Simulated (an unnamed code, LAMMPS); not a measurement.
# Hybrid functionals on glassy 29TiO2-71Al2O3 (mol %) (137 atoms), part 2 of 2

What does exact exchange change in glassy 29TiO2-71Al2O3 (mol %) (137 atoms)?

unnamed code; Kohn-Sham DFT, PBE, PAW (set soft_2), plane waves.

The cell: 9 Ti, 44 Al and 84 O. The quench rate of 300 K/ps far exceeds what a furnace or splat quench reaches. The starting topology of bonds comes from the classical model. Sampling is at Γ alone, for a cell whose shortest periodic width is 12 Å.

So far. Step 7 (Functional PBE0): Forces differ from the reference by 126 meV/Å r.m.s., 14 % of their size; the pressure by -5.9 GPa and the gap by +2.5 eV. It took 9.8 min and 25 cycles; the reference's time can't be set against it, since the two runs asked for unlike analyses. Step 8 (Functional PBEsol): Forces differ from the reference by 59 meV/Å r.m.s., 6.4 % of their size; the pressure by -4.2 GPa.

### Step 10. The reference in detail

The comparisons rest on this run, so its electronic structure is set out here.

Neighbours are counted within 2.23 Å (O-Al), 2.64 Å (O-Ti).

Length of the force by element and coordination:

| element | coordination | atoms | mean length of the force (eV/Å) | spread | least | most |
| --- | --- | --- | --- | --- | --- | --- |
| Al | all | 44 | 1.54 | 0.669 | 0.197 | 3.50 |
| Al | 4 | 35 | 1.62 | 0.665 | 0.430 | 3.50 |
| Al | 5 | 8 | 1.33 | 0.480 | 0.639 | 2.10 |
| Al | 6 | 1 | 0.197 | 0 | 0.197 | 0.197 |
| O | all | 84 | 1.37 | 0.678 | 0.134 | 3.21 |
| O | 2 | 25 | 1.45 | 0.804 | 0.134 | 3.21 |
| O | 3 | 57 | 1.33 | 0.619 | 0.371 | 2.71 |
| O | 4 | 2 | 1.68 | 0.261 | 1.42 | 1.94 |
| Ti | all | 9 | 1.77 | 0.756 | 0.713 | 2.98 |
| Ti | 4 | 3 | 1.39 | 0.688 | 0.713 | 2.34 |
| Ti | 5 | 5 | 2.19 | 0.532 | 1.55 | 2.98 |
| Ti | 6 | 1 | 0.766 | 0 | 0.766 | 0.766 |

Löwdin charges by element and coordination (they lack the spilled electrons, 0.039 e an atom on average):

| element | coordination | atoms | mean charge (e) | spread | least | most |
| --- | --- | --- | --- | --- | --- | --- |
| Al | all | 44 | 1.34 | 0.0314 | 1.27 | 1.41 |
| Al | 4 | 35 | 1.35 | 0.029 | 1.30 | 1.41 |
| Al | 5 | 8 | 1.32 | 0.0242 | 1.29 | 1.37 |
| Al | 6 | 1 | 1.27 | 0 | 1.27 | 1.27 |
| O | all | 84 | -0.793 | 0.0705 | -0.897 | -0.592 |
| O | 2 | 25 | -0.765 | 0.0889 | -0.897 | -0.592 |
| O | 3 | 57 | -0.805 | 0.0578 | -0.874 | -0.652 |
| O | 4 | 2 | -0.811 | 0.0097 | -0.820 | -0.801 |
| Ti | all | 9 | 1.43 | 0.0454 | 1.35 | 1.52 |
| Ti | 4 | 3 | 1.39 | 0.0315 | 1.35 | 1.42 |
| Ti | 5 | 5 | 1.46 | 0.0372 | 1.40 | 1.52 |
| Ti | 6 | 1 | 1.43 | 0 | 1.43 | 1.43 |

States in the cell by windows of 1 eV, zero at the Fermi level; the larger projections on atomic orbitals stand beside the total:

| from (eV) | to (eV) | total | O p | Al p | Ti d |
| --- | --- | --- | --- | --- | --- |
| -10 | -9 | 0.0 | 0.0 | 0.0 | 0.0 |
| -9 | -8 | 11.6 | 8.7 | 0.7 | 0.1 |
| -8 | -7 | 42.7 | 32.1 | 2.9 | 1.1 |
| -7 | -6 | 58.1 | 44.6 | 6.3 | 2.3 |
| -6 | -5 | 83.1 | 66.7 | 7.8 | 4.5 |
| -5 | -4 | 96.0 | 81.7 | 5.6 | 5.2 |
| -4 | -3 | 93.2 | 84.3 | 3.0 | 3.2 |
| -3 | -2 | 82.2 | 76.9 | 1.7 | 1.7 |
| -2 | -1 | 37.2 | 35.2 | 0.7 | 0.5 |
| -1 | 1 | 0.0 | 0.0 | 0.0 | 0.0 |
| 1 | 2 | 10.7 | 1.4 | 0.2 | 8.6 |
| 2 | 3 | 40.2 | 6.0 | 1.3 | 29.2 |
| 3 | 4 | 20.9 | 3.7 | 1.5 | 12.7 |
| 4 | 5 | 25.8 | 4.5 | 4.4 | 9.3 |

The curve was stored every 0.10 eV, coarse against its broadening of 0.08 eV, so these counts are rough.

Between -26 and -10 eV lie 168 more states.

The stored curve holds about 672 of the 744 electrons; the rest, give or take the few that broadening carries across the Fermi level, lie in deeper levels below its range.

The levels nearest the highest filled one (over half full), pooled over k-points and spins:

```csv
level less the highest filled one (eV),occupation
-0.346,2
-0.310,2
-0.289,2
-0.172,2
-0.0573,2
0,2
2.43,0
2.96,0
3.05,0
3.12,0
3.16,0
3.25,0
```

Valence density in the ac plane at fractional y = 0.079, with atoms of Ti and Al and O within 0.2 Å of it. It is the smooth field of the valence electrons, not physical close to the nuclei.

Values in e/Å³, 13 rows by 16 columns, each cell a mean:
```
0.2 0.4 0.5 0.1 0.0 0.2 0.1 0.2 1.0 1.0 0.1 0.1 0.0 0.1 0.7 1.0
0.5 0.1 0.2 0.1 0.0 0.1 0.5 0.3 0.1 0.1 0.1 0.1 0.1 0.2 3.0 4.1
0.2 0.1 0.1 0.1 0.0 0.3 1.7 1.0 0.1 0.2 0.2 0.1 0.1 0.1 0.4 0.5
0.1 0.1 0.1 0.1 0.1 0.1 0.4 0.4 0.5 2.9 1.6 0.2 0.3 0.5 0.2 0.1
0.0 0.0 0.0 0.1 0.2 0.1 0.1 0.1 0.4 2.5 1.2 0.1 0.4 1.2 0.4 0.1
0.0 0.1 0.2 2.0 3.0 0.3 0.1 0.0 0.1 0.1 0.1 0.0 0.1 0.4 0.8 0.1
0.0 0.1 0.4 2.2 3.3 1.6 0.9 0.1 0.3 1.2 0.5 0.1 0.1 0.4 0.9 0.2
0.0 0.0 0.1 0.1 0.5 4.1 2.9 0.3 0.8 4.3 1.8 0.1 0.1 0.8 1.9 0.4
0.0 0.0 0.0 0.1 0.1 0.3 0.3 0.2 0.2 0.4 0.2 0.1 0.1 0.2 0.3 0.1
0.1 0.1 0.4 1.5 0.5 0.1 0.1 0.4 0.3 0.1 0.3 0.8 0.4 0.2 1.1 1.0
1.5 3.2 1.3 3.2 0.9 0.1 0.1 0.3 0.2 0.1 0.4 1.3 0.5 0.4 3.6 3.5
2.8 6.5 1.1 0.2 0.1 0.1 0.1 0.1 0.3 0.4 0.2 0.1 0.1 0.1 0.3 0.4
0.2 0.4 0.3 0.1 0.1 0.2 0.2 0.3 2.5 3.0 0.3 0.0 0.0 0.0 0.0 0.0
```
Columns run along a (11.5 Å), rows up along c (11.5 Å). Atoms in or near the plane, at fractional coordinates: Ti at (0.07, 0.13), Al at (0.71, 0.77), Al at (0.08, 0.84), Al at (0.58, 0.15), O at (0.36, 0.43), O at (0.60, 0.69), O at (0.94, 0.88), O at (0.93, 0.19), O at (0.60, 0.43).

Electrostatic potential energy in the ac plane at fractional y = 0.079, with atoms of Ti and Al and O within 0.2 Å of it. With pseudopotentials it is smooth inside the atoms' cores, unlike the true potential.

Ten even steps from '_' (-31 eV) to '@' (12 eV), each cell a mean:
```
@@@@@@%%%%@@@@@@@@@@%%**++**++++**====##@@@@@@@@@@@@@@@@@@@@@@@@
%%%%####%%@@@@@@@@@@%%**++++++++##@@@@@@@@@@@@@@@@@@@@@@##==--**
**++++++++##%%@@@@@@@@%%##****##%%@@@@@@@@@@@@%%@@@@@@%%==____..
++++##**==**%%@@@@@@@@@@##**##%%@@@@@@@@%%##******%%%%@@##::..==
**==**++==##%%@@@@@@@@@@++::++%%@@@@@@%%##++++++==**%%@@@@@@%%%%
%%**++++##%%@@@@@@@@@@@@##****##%%@@%%%%**++**##++++%%@@@@@@@@@@
@@%%%%%%@@@@@@@@@@@@@@@@%%##****####--..::++++++++##%%@@@@@@@@@@
@@@@@@@@@@@@@@@@@@@@@@@@%%%%####%%**..__..######%%%%****%%@@@@@@
@@@@@@@@@@@@%%%%%%%%@@@@@@%%%%%%@@@@**==**@@@@@@@@%%****##%%%%@@
@@@@@@@@@@%%**====++##%%@@@@@@@@@@@@@@@@@@@@@@@@@@@@%%**++++##%%
%%@@@@@@@@##--____..++%%@@@@@@@@@@@@@@@@@@@@@@@@@@%%##==----**##
@@@@@@@@%%##::____..==%%@@@@@@@@@@@@@@@@@@@@@@@@@@@@%%**++++##%%
@@@@@@@@@@%%**----==--..--##%%%%%%%%++--**@@@@@@@@@@@@##++**%%@@
@@@@@@@@@@@@%%%%%%##..____==******++____..%%@@@@@@@@@@++::==%%@@
@@@@@@@@@@@@@@@@@@@@++::--**++++++**--::++@@@@@@@@%%%%##++##@@@@
@@@@@@@@@@@@@@@@@@@@@@@@@@%%##****%%@@@@@@@@@@%%##++++**##@@@@@@
@@@@@@@@@@@@@@@@@@@@@@@@@@@@%%%%%%%%@@@@@@@@@@##++==++==**%%@@@@
@@@@@@@@@@%%##**%%@@@@@@@@@@@@@@%%%%%%%%%%@@%%##++++++++++**##@@
%%##**##%%++____==%%%%%%@@@@@@%%##**++++**##++==****++**--____==
++::__..==++..::**%%%%%%@@@@@@%%**++****==******%%%%%%%%--____--
--______..**%%%%@@@@@@%%@@@@@@%%++++##**==**%%@@@@@@@@@@%%**++##
==..____--##@@@@@@@@@@@@@@@@@@%%##++++++**%%@@@@@@@@@@@@@@@@@@%%
##++==++##%%@@@@@@@@@@@@%%%%%%%%##--::**%%@@@@@@@@@@@@@@@@@@@@%%
@@%%%%%%%%@@@@@@@@@@@@##**++++**==____--@@@@@@@@@@@@@@@@@@@@@@@@
```
Columns run along a (11.5 Å; values clipped at the 3rd and 97th percentile), rows up along c (11.5 Å). Atoms in or near the plane, at fractional coordinates: Ti at (0.07, 0.13), Al at (0.71, 0.77), Al at (0.08, 0.84), Al at (0.58, 0.15), O at (0.36, 0.43), O at (0.60, 0.69), O at (0.94, 0.88), O at (0.93, 0.19), O at (0.60, 0.43).

Mean Löwdin charges: Al +1.34, O -0.79, Ti +1.43 e (they miss 0.71 % of the electrons, so they add up to more than the cell's charge). The largest share in the top eV of filled states is O p (96 % of the projected weight), and in the lowest eV of empty states Ti d (80 % of the projected weight).

### Step 11. Structure statistics

Bonds and neighbours are counted at the geometry of the runs.

Density 3.22 g/cm³, 11.14 Å³ an atom.

Pair distribution functions g(r), in bins of 0.2 Å:

```csv
r (Å),total,O-O,O-Al,O-Ti,Al-Al,Al-Ti,Ti-Ti
1.60,0.66,0.00,1.66,0.00,0.00,0.00,0.00
1.80,3.41,0.00,7.24,6.88,0.00,0.00,0.00
2.00,0.50,0.00,0.71,2.74,0.00,0.00,0.00
2.20,0.01,0.00,0.00,0.18,0.00,0.00,0.00
2.40,0.21,0.41,0.14,0.00,0.00,0.00,0.00
2.60,0.88,1.98,0.12,0.24,0.73,0.00,0.00
2.80,1.49,3.21,0.27,0.10,1.58,0.19,0.00
3.00,1.46,2.29,0.56,0.17,2.71,2.00,0.00
3.20,1.06,0.93,0.83,0.46,2.12,3.01,0.00
3.40,1.03,0.61,1.10,1.09,1.42,2.79,2.59
3.60,0.92,0.57,1.30,0.87,0.72,1.06,1.18
3.80,0.90,0.59,1.24,1.46,0.48,0.52,0.00
4.00,0.89,0.50,1.32,1.25,0.58,0.47,0.91
4.20,1.04,0.54,1.50,1.54,0.82,0.78,0.00
4.40,1.12,0.80,1.35,1.88,0.84,0.96,1.58
4.60,1.08,1.12,1.10,1.11,0.89,0.66,2.10
4.80,0.98,1.16,0.86,0.87,0.93,1.00,0.67
5.00,0.93,1.36,0.52,0.60,1.08,1.10,1.18
5.20,1.01,1.49,0.63,0.56,1.16,0.97,0.56
5.40,1.04,1.27,0.73,1.07,1.11,1.64,1.02
5.60,0.91,1.02,0.85,0.57,0.94,0.88,1.93
```

Bonds by pair of elements; cutoffs follow the first minimum of g(r), held within bounds set by covalent radii, and pairs that aren't listed don't count as bonded:

| pair A-B | cutoff (Å) | bonds | mean length (Å) | spread (Å) | shortest (Å) | B about A | A about B |
| --- | --- | --- | --- | --- | --- | --- | --- |
| O-Al | 2.23 | 186 | 1.79 | 0.089 | 1.62 | 2.21 | 4.23 |
| O-Ti | 2.64 | 43 | 1.88 | 0.132 | 1.72 | 0.512 | 4.78 |

How many atoms have how many bonded neighbours:

| element | mean | 2 | 3 | 4 | 5 | 6 |
| --- | --- | --- | --- | --- | --- | --- |
| Al | 4.23 | 0 | 0 | 35 | 8 | 1 |
| O | 2.73 | 25 | 57 | 2 | 0 | 0 |
| Ti | 4.78 | 0 | 0 | 3 | 5 | 1 |

Oxygen atoms by the number of network formers (Si, P, Ge, B, Al, As, Ga) bound to them:

```csv
network formers bound to O,O atoms,per cent
0,1,1.2
1,17,20.2
2,30,35.7
3,35,41.7
4,1,1.2
```

Network units: each former by its oxygen neighbours and how many of them bridge to another former:

```
former  O neighbours  bridging O  atoms
    Al             4           2      2
    Al             4           3     12
    Al             4           4     21
    Al             5           4      1
    Al             5           5      7
    Al             6           6      1
```

Rings of the network by King's shortest-path rule, up to 12 atoms, one path for each pair of neighbours; H, halogens, alkali and alkaline-earth atoms are left out, and the last column divides by all other atoms, bonded or not:

```
ring size (atoms)  rings  per network atom
                4     19             0.139
                6     51             0.372
                8     89              0.65
               10     57             0.416
               12      5             0.036
```

First main peaks of g(r), for some of the pairs, lie near 2.8 Å (O-O), 1.8 Å (O-Al), 1.8 Å (O-Ti), 3.0 Å (Al-Al) and 3.2 Å (Al-Ti). By these cutoffs 80 % of Al atoms have 4, 68 % of O atoms have 3 and 56 % of Ti atoms have 5 bonded neighbours. Counting bonds to Al alone, not to Ti, 36 % of the oxygens join two of these atoms and 20 % one; 42 % join three; 1 % join four; 1 % join none. The commonest Al unit has 4 oxygens, 4 of them shared with other formers (21 of 44 atoms). Rings of 8 atoms are the most common (40 % of those counted); sizes run from 4 to 12, where the search stops.

Local excerpt of 8 atoms (numbers count through the whole input) about Ti4, one of the 9 Ti atoms; x, y, z are measured from there.

```csv
atom,x,y,z,distance (Å),bonds,Löwdin charge (e),Fx,Fy,Fz (eV/Å)
Ti4,0.00,0.00,0.00,0.00,6,1.43,0.14,-0.19,-0.73
O122,1.32,-1.01,0.68,1.80,3,-0.67,0.36,-0.79,0.20
O115,-1.12,-0.07,1.46,1.84,3,-0.73,-0.59,-0.61,1.86
O103,0.67,0.13,-1.74,1.87,3,-0.74,-0.24,-0.29,-1.55
O66,0.47,1.76,0.59,1.92,3,-0.75,0.25,2.24,0.79
O107,-1.05,-1.35,-0.88,1.92,3,-0.77,-0.24,0.40,0.45
O91,-2.19,1.20,-0.44,2.54,4,-0.82,0.38,0.74,-1.76
Al30,-2.69,0.64,1.13,2.99,4,1.35,0.33,-1.58,-1.36
```

The column of bonds counts only the pairs O-Al within 2.23 Å, O-Ti within 2.64 Å; other neighbours, such as metal atoms beside each other in a compound, aren't counted, and periodic images can show an atom twice.

### Step 12. Summary of results

```yaml
free_energy_per_atom: -686.0090 eV/atom
pressure: 11.24 GPa
r_m_s_force_component: 0.9276 eV/Å
spacing_of_highest_filled_and_lowest_empty_level: 2.434 eV
wall_time_of_the_6_dft_runs: 21 min
```

What this shows: In order of size, the gap is 2.37 eV (LDA), 2.43 eV (PBEsol), 2.43 eV (PBE), 2.81 eV (r2SCAN), 4.18 eV (HSE06) and 4.97 eV (PBE0). Among the changes of functional, dispersion, potentials or spin set against this reference, functional PBE0 moves the forces most, by 126 meV/Å r.m.s. (14 %). The gap changes by +1.75 eV with HSE06.

The highest filled and lowest empty levels differ by 2.43 eV (at Γ alone); a semilocal functional tends to put such gaps too low. In a disordered cell it changes from sample to sample, and tail or defect levels can set it. Counting bonds as in the table, 80 % of Al atoms have 4, 68 % of O atoms have 3 and 56 % of Ti atoms have 5 bonded neighbours.

**Limits.** The force components of 0.93 eV/Å r.m.s. reflect the temperature of the frame as well as the gap between the generating potential and DFT. The stress is far from hydrostatic: its diagonal is 13.6, 8.9, 11.2 GPa, compression counted positive. The classical run held zero pressure, yet DFT finds 11 GPa in this frame, which points to a density or bond lengths far off those of this functional.

Measured cost of this study's runs, whether or not they are used above (Ti9Al44O84, 137 atoms), on shared hosts:

| program | run | level | k-mesh | cutoff | hardware | wall time |
| --- | --- | --- | --- | --- | --- | --- |
| unnamed code | SCF and DOS | PBE | 1×1×1 | 420 eV | 4 threads of AMD EPYC 7R43 (Zen 3) | 29 s |
| unnamed code | SCF and DOS | HSE06 | 1×1×1 | 420 eV | 4 threads of AMD EPYC 7R43 (Zen 3) | 8.8 min |
| unnamed code | SCF and DOS | r2SCAN | 1×1×1 | 500 eV | 4 threads of AMD EPYC 7R43 (Zen 3) | 61 s |
| unnamed code | SCF and DOS | LDA | 1×1×1 | 420 eV | 4 threads of AMD EPYC 7R43 (Zen 3) | 27 s |
| unnamed code | SCF and DOS | PBE0 | 1×1×1 | 420 eV | 4 threads of AMD EPYC 7R43 (Zen 3) | 9.8 min |
| unnamed code | SCF and DOS | PBEsol | 1×1×1 | 420 eV | 4 threads of AMD EPYC 7R43 (Zen 3) | 28 s |
| unnamed code | SCF (altered settings) | PBE | 1×1×1 | 420 eV | 4 threads of AMD EPYC 7R43 (Zen 3) | 15 s |

[Logs are printed without paths, hosts, clocks, repeated set-up lines and the standing remarks that a program may print on its own settings, such as how far it seeks lower states.]

[Hosts, paths, dates, database ids (printed as entryN), source tags and the programs' standing remarks are cut or masked in the printed files.]
